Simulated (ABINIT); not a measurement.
```xyz
3
Lattice="0.000 3.388 3.388 3.388 0.000 3.388 3.388 3.388 0.000" Properties=species:S:1:pos:R:3 pbc="T T T" subject="GeBr2 (Fm-3m): third-order response" method="DFT LDA, scalar-relativistic, plane waves, HGH norm-conserving pseudopotentials" program="ABINIT 10.8.3" settings_of_one_run="cutoff 20 Ha, 4×4×4 k-mesh, nonlocal form Legendre, fixed occupations, q point (0, 0, 0), field response on, Raman on, tolvrs 1.00e-10" notes="The structure was built from a prototype and need not be the compound’s stable phase. The program’s warnings: Pseudopotential file pspxc: 1, not equal TO input ixc: 7 
 and input ival=0 not equal disk file ival=9
. The field response is not converged in its k mesh. The base run prints -2.3 GPa, mostly the error of a finite basis; the relaxation, with a smoothed and higher cutoff, had brought the cell to rest. An error of this size shows a cutoff that is short for these files. ε∞, the Born charges and what follows from them are probably not converged in the k mesh. These are harmonic frequencies at zero temperature: anharmonic shifts and linewidths and thermal expansion are left out. The HGH files keep few electrons and have no core correction, which is cheap but rough for Ge." space_group_after_relaxation="Fm-3m" volume_per_atom="25.9 Å³" highest_optical_zone_centre_mode_no_lo_to_term="133.3 cm⁻¹" lowest_optical_zone_centre_mode="-35.2 cm⁻¹" highest_mode_moved_by_the_lo_to_term_probably_not_converged_in_the_k_mesh="168.6 cm⁻¹" mean_high_frequency_dielectric_constant_probably_not_converged_in_the_k_mesh="7.94" largest_born_charge_in_size_third_of_the_trace_probably_not_converged_in_the_k_mesh="4.34 e" imaginary_optical_modes_at_the_zone_centre_no_q_mesh_in_this_session="yes"
Ge    0.000    0.000    0.000
Br    1.694    1.694    1.694
Br    5.082    5.082    5.082
```

Measured cost of this study's runs, whether or not they are used above (ABINIT, LDA, GeBr2, 3 atoms), on shared hosts:

| run | k-mesh | cutoff | hardware | runs | wall time |
| --- | --- | --- | --- | --- | --- |
| single point | 4×4×4 | 20 Ha | 4 MPI ranks of Arm Neoverse V1 | 2 | 3.3 to 3.6 s each |
| relax cell and atoms | 4×4×4 | 21 Ha | 4 MPI ranks of Arm Neoverse V1 | 1 | 11 s |
| relax cell and atoms | 6×6×6 | 26 Ha | 4 MPI ranks of Arm Neoverse V1 | 1 | 15 s |
| non-self-consistent bands | 6×6×6 | 20 Ha | 4 MPI ranks of Arm Neoverse V1 | 1 | 2.5 s |
| zone-centre linear response | 4×4×4 | 20 Ha | 4 MPI ranks of Arm Neoverse V1 | 1 | 3.8 min |
| zone-centre analysis | 4×4×4 | 20 Ha | 1 thread of Arm Neoverse V1 | 2 | 1.2 s each |

Each time is that of one step. Some steps read the files of earlier runs, which need not all be listed here.

[Host names and launcher messages were left out of these logs when they were recorded.]

[Logs are printed without paths, hosts, clocks, repeated set-up lines and the standing remarks that a program may print on its own settings, such as how far it seeks lower states.]

[Hosts, paths, dates, database ids (printed as entryN), source tags and the programs' standing remarks are cut or masked in the printed files.]
